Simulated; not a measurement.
# Simulated STM of Fe(100)-(3x1)-N, hollow site, part 4 of 5

What would an STM show on Fe(100)-(3x1)-N, hollow site at several biases?

Plane-wave DFT, PBE-D3(BJ), built-in PAW (the session's first sound run).

So far, work function, upper face (eV): step 2 (relaxation, PBE D3(BJ)) 4.08; step 3 (band densities for the images, PBE D3(BJ)) 4.07; step 4 (another functional: hamiltonian.xc = "lda") 4.46.

**5. Another functional: hamiltonian.xc = "r2scan"**

This step: plane-wave DFT, r2SCAN, built-in PAW; Tersoff-Hamann images, but for the change named below.

The geometry is kept and the functional is r2SCAN; other changes against the main runs: but for the change named below files, cutoff 420 → 500 and no dispersion term, which doesn't act on the electrons.

Input file input.yaml:

```yaml
crystal:
  lattice:
    - [8.61, 0.0, 0.0]
    - [0.0, 2.87, 0.0]
    - [0.0, 0.0, 23.24]
  atoms:
    - { symbol: Fe, position: [1.7e-09, 0.0, 0.3657487091], spin: 2.5 }
    - { symbol: Fe, position: [0.3333333317, 0.0, 0.3657487091], spin: 2.5 }
    - { symbol: Fe, position: [0.6666666667, 0.0, 0.3657487091], spin: 2.5 }
    - { symbol: Fe, position: [0.1666666667, 0.5, 0.4274956971], spin: 2.5 }
    - { symbol: Fe, position: [0.5000000017, 0.5, 0.4274956971], spin: 2.5 }
    - { symbol: Fe, position: [0.8333333317, 0.5, 0.4274956971], spin: 2.5 }
    - { symbol: Fe, position: [-0.0040853075, 0.0, 0.4905012781], spin: 2.5 }
    - { symbol: Fe, position: [0.3374186408, 0.0, 0.4905012781], spin: 2.5 }
    - { symbol: Fe, position: [0.6666666667, 0.0, 0.4908933112], spin: 2.5 }
    - { symbol: Fe, position: [0.1666666667, 0.5, 0.5443807609], spin: 2.5 }
    - { symbol: Fe, position: [0.4989654716, 0.5, 0.553394527], spin: 2.5 }
    - { symbol: Fe, position: [0.8343678618, 0.5, 0.553394527], spin: 2.5 }
    - { symbol: Fe, position: [0.015490984, 0.0, 0.612013303], spin: 2.5 }
    - { symbol: Fe, position: [0.3178423494, 0.0, 0.612013303], spin: 2.5 }
    - { symbol: Fe, position: [0.6666666667, 0.0, 0.6115390385], spin: 2.5 }
    - { symbol: "N", position: [0.1666666667, 0.5, 0.6248981204] }
magnetization:
  spin_polarized: true
kpoints:
  mp_grid: { grid: [8, 20, 1] }
hamiltonian:
  xc: r2scan
scf:
  occupations: { method: fermi_dirac, width: 0.05 }
  convergence: { dr2_threshold: 1.0e-09 }
  n_extra_bands: 31
efield:
  axis: 3
  dipole_correction: true
  ramp_position: 0.97
  ramp_width: 0.06
output:
  band_densities: [{ e_range: [-1.0, 0] }, { e_range: [0, 1.0] }]
  write_potential: true
  write_density: true
  volumetric_format: npy
```

Launch:

```console
$ dft run input.yaml --threads 8 --pin off --max-ram 12288MiB --backend cpu --events-out ev --progress --plain --runs-dir out
```

Numbers of over 12 decimals in the logs are rounded to 6 here.

The program printed:

```text
[...]
Crystal: 16 atoms, lattice volume = 574.277 Å³
Basis set: ecut = 500 eV, 14605 PW (Γ), exchange–correlation on 256×96×720 points (64 copies of the dense FFT grid, shifted against one another)
Bands: 154, of which v1, the nominal top of the filled ones, is band 123 counted from 1 (122 counted from 0)
Symmetry: 4 space group operations
k-points: 55 of 160
[...]
Starting moments: Σ|m| = 37.5 μB on 15 of 16 sites
[...]
SCF iter   1: F=—  HF=-67659.286731 eV  |F-HF|=—  |Δ(HF+E_count)|=         —  Δρ=5.66e-2 (↑2.95e-2 ↓5.66e-2)  dr2=3.77e1  dr2_τ=3.04e-1  dr2_m=7.72e0  M=40.618 μB ∫|m|=41.315 μB  β_m=1.00  ethr=3.10e-3  p=-0.000 e·Å  D=-1.59e-7 V/Å  ΔV_dip=0.00 eV  dr2_dipole=5.02e-1  V_vac-E_F(+/−)=7.45/7.45 eV  ⟨swp⟩=8.2  Hψ=85479  notcnv=0  defer=43
[...]
SCF iter  27: F=-67666.888023 eV  HF=-67666.888023 eV  |F-HF|=7.71e-10  |Δ(HF+E_count)|=  2.91e-11  Δρ=2.19e-7 (↑4.49e-8 ↓2.19e-7)  dr2=9.86e-10  dr2_τ=2.49e-12  dr2_m=4.80e-11  M=42.219 μB ∫|m|=46.205 μB  ethr=1.00e-12  p=-0.039 e·Å  D=-1.24e-2 V/Å  ΔV_dip=0.29 eV  dr2_dipole=7.96e-13  V_vac-E_F(+/−)=3.95/3.66 eV  ⟨swp⟩=3.2  Hψ=40729  notcnv=0
SCF 1 converged in 27 iterations: F = -67666.888023 eV  dr2 = 9.86e-10
[...]
WARN: The input density's exchange-correlation potential varies sharply where the density is thin. Do not read a vacuum level from v_tot or v_xc, or from such a field of the output density. On a cell that repeats whose density bears no net charge and no dipole along the vacuum's axis use v_es (v_loc + v_h of the components); under efield.dipole_correction with no amplitude use v_es + v_field, which holds any external [...]
this state was not tested for a lower state beside it, because the mixer in use, unlike msr1, does not test its closes by its own steps (another_mixer; see scf.mixing.algorithm and scf.lower_state_search)
[...]
SCF converged after 27 iterations
an eigenvalue changed by more than its tolerance at an iteration that met the thresholds in force, so the SCF went on 2 times, its first undamped step at iteration 24: the last check found none over its tolerance
Magnetization: 42.2195 μB (143.6097 up, 101.3903 down)
Absolute magnetization: 46.2130 μB (∫|ρ↑−ρ↓|, with the PAW one-centre terms)
[...]
Per-site moments (μB) at R_I (Å): [(3.228331, 1.025266), (3.228331, 1.025266), (3.223081, 1.025266), (2.792406, 1.025266), (2.759016, 1.024028), (2.759016, 1.024028), (2.817280, 0.992450), (2.817280, 0.992450), (2.867095, 1.031574), (2.211095, 0.771880), (2.738018, 1.007889), (2.738018, 1.007889), (2.696906, 0.808659), (2.696906, 0.808659), (3.188974, 1.007889), (-0.018471, 0.771880)]
Free energy (F): -67666.888023 eV
[...]
Internal energy: -67666.805670 eV  (E = F + TS)
E sigma→0 (E₀):  -67666.846846 eV
Entropy (-TS):   -0.082353 eV (-5.147 meV/atom)
Fermi energy:    3.189566 eV
Dipole field:    D = -0.012371 V/Å  (p = -0.039260 e·Å, saw-weighted, corrected)
Work function:   Φ+ = 3.9517 eV   Φ− = 3.6642 eV
[...]
--- Band table (eV; the first three rows and the last of 110) ---
  k-point 0 ↑: bands = [... 119 lower, 0.8331, 0.8346, 0.8755, 0.8865, 0.8993, 0.9137, 0.9909, 1.0264, ... 27 higher]
  k-point 1 ↑: bands = [... 119 lower, 0.8303, 0.8476, 0.8611, 0.8940, 0.8956, 0.9798, 0.9940, 1.0112, ... 27 higher]
  k-point 2 ↑: bands = [... 119 lower, 0.8209, 0.8755, 0.8937, 0.8956, 0.9168, 0.9770, 1.0224, 1.0236, ... 27 higher]
  k-point 54 ↓: bands = [... 119 lower, 4.9962, 5.1519, 5.1754, 5.2802, 5.2917, 5.3118, 5.3513, 5.4123, ... 27 higher]
--- Band densities, each state counted as filled ---
  window                                       electrons  max residual (eV)  cut levels
  e_range: [-1, 0]                   3.456250 + 9.718750             7.8e-6           0
  e_range: [0, 1]                   2.700000 + 10.318750             9.1e-6           0
```

Run time: 28 min. Hardware: 8 threads of Arm Neoverse V2, shared host; peak memory 11 GiB.

This step gave:

| Property | Result |
| --- | --- |
| energy at zero smearing | -67666.8468 eV |
| total moment | 42.22 μB |
| work function, upper face | 3.952 eV |
| work function, lower face | 3.664 eV |
| dipole along the normal | -0.03926 e·Å |
| decay constant at -1 V | 1.133 Å⁻¹ |
| decay constant at +1 V | 1.011 Å⁻¹ |
| step between the vacuum levels | 0.2875 eV |

Tip height over the top atom over a1 and a2. Constant current at the density 9.785e-05 e/Å^3, sample bias -1 V.

Values in Å, 12 rows by 16 columns, each cell a mean:
```
2.98 2.90 2.83 2.83 2.91 2.99 3.04 3.05 3.05 3.05 3.05 3.05 3.05 3.05 3.05 3.02
2.98 2.90 2.83 2.84 2.91 2.99 3.04 3.05 3.05 3.05 3.05 3.05 3.05 3.05 3.04 3.02
2.98 2.91 2.84 2.84 2.91 2.99 3.03 3.05 3.05 3.05 3.05 3.05 3.05 3.05 3.04 3.02
2.98 2.91 2.85 2.85 2.91 2.99 3.03 3.05 3.05 3.05 3.05 3.05 3.05 3.05 3.04 3.01
2.98 2.91 2.85 2.86 2.91 2.99 3.03 3.05 3.05 3.05 3.05 3.05 3.05 3.05 3.04 3.01
2.98 2.91 2.86 2.86 2.92 2.99 3.03 3.05 3.05 3.05 3.05 3.05 3.05 3.05 3.04 3.01
2.98 2.91 2.85 2.86 2.92 2.99 3.03 3.05 3.05 3.05 3.05 3.05 3.05 3.05 3.04 3.01
2.98 2.91 2.85 2.85 2.91 2.99 3.03 3.05 3.05 3.05 3.05 3.05 3.05 3.05 3.04 3.01
2.98 2.91 2.84 2.85 2.91 2.99 3.03 3.05 3.05 3.05 3.05 3.05 3.05 3.05 3.04 3.01
2.98 2.91 2.84 2.84 2.91 2.99 3.04 3.05 3.05 3.05 3.05 3.05 3.05 3.05 3.04 3.02
2.98 2.90 2.83 2.83 2.91 2.99 3.04 3.05 3.05 3.05 3.05 3.05 3.05 3.05 3.05 3.02
2.98 2.90 2.83 2.83 2.91 2.99 3.04 3.05 3.05 3.05 3.05 3.05 3.05 3.05 3.05 3.02
```
Columns: a1 from 0 to 0.984; rows upwards: a2 from 0 to 0.958.

Tip height over the top atom over a1 and a2. Constant current at the density 1.043e-04 e/Å^3, sample bias -1 V, tip polarisation 0.4 along the up spin.

Ten even steps from '_' (2.88 Å) to '@' (3.05 Å):
```
%%**::____::++%%@@@@@@%%%%%%%%%%%%%%@@@@@@@@
%%**::____::++%%@@@@@@%%%%%%%%%%%%%%@@@@@@@@
%%**::____::++%%@@@@@@%%%%%%%%%%%%%%@@@@@@%%
%%++::____::++%%@@@@@@%%%%%%%%%%%%%%%%@@@@%%
%%++--____::++##@@@@@@%%%%%%%%%%%%%%%%@@@@%%
##++--____::++##%%@@%%%%%%%%%%%%%%%%%%@@@@%%
##++--....::++##%%@@%%%%%%########%%%%%%%%%%
##++--....::++##%%%%%%%%##########%%%%%%%%%%
##++--....::++##%%%%%%%%############%%%%%%##
##++--....--++##%%%%%%##############%%%%%%##
##++--....--++##%%%%%%##############%%%%%%##
##++--....--++##%%%%%%##############%%%%%%##
##++--....--++##%%%%%%##############%%%%%%##
##++--....--++##%%%%%%##############%%%%%%##
##++--....::++##%%%%%%%%############%%%%%%##
##++--....::++##%%%%%%%%##########%%%%%%%%%%
##++--....::++##%%@@%%%%%%########%%%%%%%%%%
##++--____::++##%%@@%%%%%%%%%%%%%%%%%%@@@@%%
%%++--____::++##@@@@@@%%%%%%%%%%%%%%%%@@@@%%
%%++::____::++%%@@@@@@%%%%%%%%%%%%%%%%@@@@%%
%%**::____::++%%@@@@@@%%%%%%%%%%%%%%@@@@@@%%
%%**::____::++%%@@@@@@%%%%%%%%%%%%%%@@@@@@@@
%%**::____::++%%@@@@@@%%%%%%%%%%%%%%@@@@@@@@
%%**::____::++%%@@@@@@%%%%%%%%%%%%%%@@@@@@@@
```
Columns: a1 from 0 to 0.984; rows upwards: a2 from 0 to 0.958.

Tip height over the top atom over a1 and a2. Constant current at the density 3.276e-04 e/Å^3, sample bias +1 V.

Values in Å, 12 rows by 16 columns, each cell a mean:
```
2.88 2.78 2.70 2.71 2.79 2.90 2.99 3.06 3.13 3.18 3.20 3.19 3.16 3.09 3.02 2.94
2.87 2.77 2.70 2.70 2.78 2.89 2.98 3.05 3.13 3.18 3.20 3.19 3.15 3.08 3.01 2.93
2.85 2.76 2.69 2.69 2.76 2.87 2.96 3.04 3.12 3.18 3.21 3.19 3.15 3.08 3.00 2.92
2.83 2.74 2.68 2.68 2.75 2.85 2.95 3.03 3.12 3.18 3.21 3.19 3.15 3.07 2.98 2.90
2.82 2.73 2.67 2.67 2.73 2.84 2.93 3.02 3.11 3.17 3.21 3.19 3.14 3.06 2.97 2.88
2.81 2.72 2.67 2.67 2.73 2.83 2.93 3.01 3.11 3.17 3.21 3.19 3.14 3.05 2.96 2.88
2.81 2.72 2.67 2.67 2.73 2.83 2.93 3.02 3.11 3.17 3.21 3.19 3.14 3.06 2.97 2.88
2.83 2.73 2.67 2.68 2.74 2.84 2.94 3.02 3.12 3.18 3.21 3.19 3.14 3.06 2.98 2.89
2.84 2.75 2.68 2.69 2.75 2.86 2.96 3.03 3.12 3.18 3.21 3.19 3.15 3.07 2.99 2.91
2.86 2.77 2.69 2.70 2.77 2.88 2.97 3.05 3.13 3.18 3.21 3.19 3.15 3.08 3.00 2.92
2.87 2.78 2.70 2.71 2.78 2.89 2.98 3.06 3.13 3.18 3.20 3.19 3.15 3.09 3.01 2.94
2.88 2.78 2.71 2.71 2.79 2.90 2.99 3.06 3.13 3.18 3.20 3.19 3.16 3.09 3.02 2.94
```
Columns: a1 from 0 to 0.984; rows upwards: a2 from 0 to 0.958.

Tip height over the top atom over a1 and a2. Constant current at the density 3.128e-04 e/Å^3, sample bias +1 V, tip polarisation 0.4 along the up spin.

Ten even steps from '_' (2.64 Å) to '@' (3.26 Å):
```
--::________..--==++**%%%%@@@@@@@@%%##**==--
--::________..--==++**##%%@@@@@@@@%%##**==--
--..________..--==++**##%%@@@@@@@@%%##**==--
--..________..::==++**##%%@@@@@@@@%%##++==--
::..________..::==++**##%%@@@@@@@@%%##++==--
::..________..::--++**##%%@@@@@@@@%%##++==--
::..________..::--++**##%%@@@@@@@@%%##++==--
::..________..::--==**##%%@@@@@@@@%%**++==::
::..________..::--==**##%%@@@@@@@@%%**++==::
::..__________::--==**##%%@@@@@@@@%%**++--::
::..__________..--==**##%%@@@@@@@@%%**++--::
::..__________..--==**##%%@@@@@@@@%%**++--::
::..__________..--==**##%%@@@@@@@@%%**++--::
::..__________::--==**##%%@@@@@@@@%%**++--::
::..________..::--==**##%%@@@@@@@@%%**++==::
::..________..::--==**##%%@@@@@@@@%%**++==::
::..________..::--++**##%%@@@@@@@@%%##++==--
::..________..::--++**##%%@@@@@@@@%%##++==--
::..________..::==++**##%%@@@@@@@@%%##++==--
--..________..::==++**##%%@@@@@@@@%%##++==--
--..________..--==++**##%%@@@@@@@@%%##**==--
--::________..--==++**##%%@@@@@@@@%%##**==--
--::________..--==++**%%%%@@@@@@@@%%##**==--
--::________::--==++**%%@@@@@@@@@@%%##**++--
```
Columns: a1 from 0 to 0.984; rows upwards: a2 from 0 to 0.958.

Site moment by atom:

| atom | site moment (μB) |
| --- | --- |
| Fe1 | 3.23 |
| Fe2 | 3.23 |
| Fe3 | 3.22 |
| Fe4 | 2.79 |
| Fe5 | 2.76 |
| Fe6 | 2.76 |
| Fe7 | 2.82 |
| Fe8 | 2.82 |
| Fe9 | 2.87 |
| Fe10 | 2.21 |
| Fe11 | 2.74 |
| Fe12 | 2.74 |
| Fe13 | 2.70 |
| Fe14 | 2.70 |
| Fe15 | 3.19 |
| N16 | -0.02 |

The work function comes to 3.95 eV, -0.12 eV from the first level.

**6. A changed input**

This step: plane-wave DFT, PBE-D3(BJ), built-in PAW; Tersoff-Hamann images.

A run with a changed input: it repeats the earlier run that gave the images with kpoints.mp_grid.grid from [8, 20, 1] to [2, 5, 1]; its output block differs too.

Changes to input.yaml since step 5:

```diff
@@ -25,5 +25,6 @@
 kpoints:
-  mp_grid: { grid: [8, 20, 1] }
+  mp_grid: { grid: [2, 5, 1] }
 hamiltonian:
-  xc: r2scan
+  xc: pbe
+  dispersion: d3bj
 scf:
```

The program printed:

```text
[...]
Crystal: 16 atoms, lattice volume = 574.277 Å³
Basis set: ecut = 420 eV, 11221 PW (Γ)
Bands: 154, of which v1, the nominal top of the filled ones, is band 123 counted from 1 (122 counted from 0)
Symmetry: 4 space group operations
k-points: 6 of 10
[...]
Starting moments: Σ|m| = 37.5 μB on 15 of 16 sites
[...]
SCF iter   1: F=—  HF=-67588.243579 eV  |F-HF|=—  |Δ(HF+E_count)|=         —  Δρ=5.72e-2 (↑3.55e-2 ↓5.72e-2)  dr2=4.28e1  dr2_m=8.31e0  M=38.792 μB ∫|m|=39.190 μB  β_m=1.00  ethr=3.10e-3  p=-0.000 e·Å  D=-3.69e-6 V/Å  ΔV_dip=0.00 eV  dr2_dipole=7.90e-1  V_vac-E_F(+/−)=7.22/7.22 eV  ⟨swp⟩=7.9  Hψ=8958  notcnv=0  defer=5
[...]
SCF iter  18: F=-67589.009083 eV  HF=-67589.009083 eV  |F-HF|=6.40e-10  |Δ(HF+E_count)|=  2.91e-10  Δρ=2.32e-7 (↑2.18e-7 ↓2.32e-7)  dr2=9.12e-10  dr2_m=9.83e-12  M=38.707 μB ∫|m|=40.597 μB  ethr=1.00e-12  p=-0.027 e·Å  D=-8.63e-3 V/Å  ΔV_dip=0.20 eV  dr2_dipole=2.23e-11  V_vac-E_F(+/−)=4.08/3.88 eV  ⟨swp⟩=9.8  Hψ=7319  notcnv=0
[...]
SCF 1 converged in 18 iterations: F = -67589.009083 eV  dr2 = 9.12e-10
[...]
SCF converged after 18 iterations
Magnetization: 38.7069 μB (141.8534 up, 103.1466 down)
Absolute magnetization: 40.5986 μB (∫|ρ↑−ρ↓|, with the PAW one-centre terms)
[...]
Per-site moments (μB) at R_I (Å): [(2.990935, 1.025266), (2.990935, 1.025266), (2.992848, 1.025266), (2.473015, 1.025266), (2.448692, 1.024028), (2.448692, 1.024028), (2.522086, 0.992450), (2.522086, 0.992450), (2.610126, 1.031574), (1.791028, 0.771880), (2.446761, 1.007889), (2.446761, 1.007889), (2.221672, 0.808659), (2.221672, 0.808659), (2.967922, 1.007889), (-0.073564, 0.771880)]
Free energy (F): -67589.009083 eV
[...]
Internal energy: -67588.893662 eV  (E = F + TS)
E sigma→0 (E₀):  -67588.951372 eV
Entropy (-TS):   -0.115422 eV (-7.214 meV/atom)
Fermi energy:    3.037950 eV
Dipole field:    D = -0.008636 V/Å  (p = -0.027409 e·Å, saw-weighted, corrected)
Work function:   Φ+ = 4.0789 eV   Φ− = 3.8781 eV
[...]
--- Band table (eV; the first three rows and the last of 12) ---
  k-point 0 ↑: bands = [... 119 lower, 1.5249, 1.5551, 1.5797, 1.5873, 1.5877, 1.6202, 1.6442, 1.6596, ... 27 higher]
  k-point 1 ↑: bands = [... 119 lower, 1.5216, 1.6177, 1.6200, 1.6992, 1.7484, 1.7667, 1.7973, 1.7981, ... 27 higher]
  k-point 2 ↑: bands = [... 119 lower, 1.7037, 1.7455, 1.7601, 1.8372, 1.8578, 1.8920, 1.8996, 1.9330, ... 27 higher]
  k-point 5 ↓: bands = [... 119 lower, 4.3818, 4.4443, 4.4713, 4.4871, 4.5073, 4.5338, 4.5528, 4.7123, ... 27 higher]
--- Band densities, each state counted as filled ---
  window                                       electrons  max residual (eV)  cut levels
  e_range: [-1, 0]                 10.200000 + 11.800000             6.2e-6           0
  e_range: [0, 1]                   3.400000 + 12.000000             4.7e-6           0
```

The job ended after 71 s (8 threads; peak memory 3.8 GiB).

| quantity | this run | earlier run | difference |
| --- | --- | --- | --- |
| work function, upper face (eV) | 4.079 | 4.072 | 0.0069 |
| work function, lower face (eV) | 3.878 | 3.872 | 0.0064 |
| dipole along the normal (e·Å) | -0.02741 | -0.02735 | -6.3e-5 |
| total moment (μB) | 38.71 | 38.58 | 0.12 |
| decay constant at -1 V (Å⁻¹) | 1.108 | 1.112 | -0.0048 |
| corrugation at -1 V, setpoint from 3 Å (Å) | 0.2601 | 0.2889 | -0.029 |
| corrugation at -1 V, setpoint from 3 Å, polarised tip (Å) | 0.2437 | 0.2704 | -0.027 |
| decay constant at +1 V (Å⁻¹) | 1.009 | 1.005 | 0.0039 |
| corrugation at +1 V, setpoint from 3 Å (Å) | 0.3604 | 0.4675 | -0.11 |

What moves beyond 0.01 in its unit (for the dipole 0.5 % and 5e-5 e·Å, for corrugations under 0.1 Å a tenth of their size): corrugation at +1 V, setpoint from 3 Å (-0.107 Å), total moment (+0.124 μB), corrugation at -1 V, setpoint from 3 Å (-0.0288 Å) and corrugation at -1 V, setpoint from 3 Å, polarised tip (-0.0267 Å).

The change shows in the results, which are not taken further.

(Part 4 of 5 ends here.)

[Logs are printed without paths, hosts, clocks, repeated set-up lines and the standing remarks that a program may print on its own settings, such as how far it seeks lower states.]

[Hosts, paths, dates, database ids (printed as entryN), source tags and the programs' standing remarks are cut or masked in the printed files.]
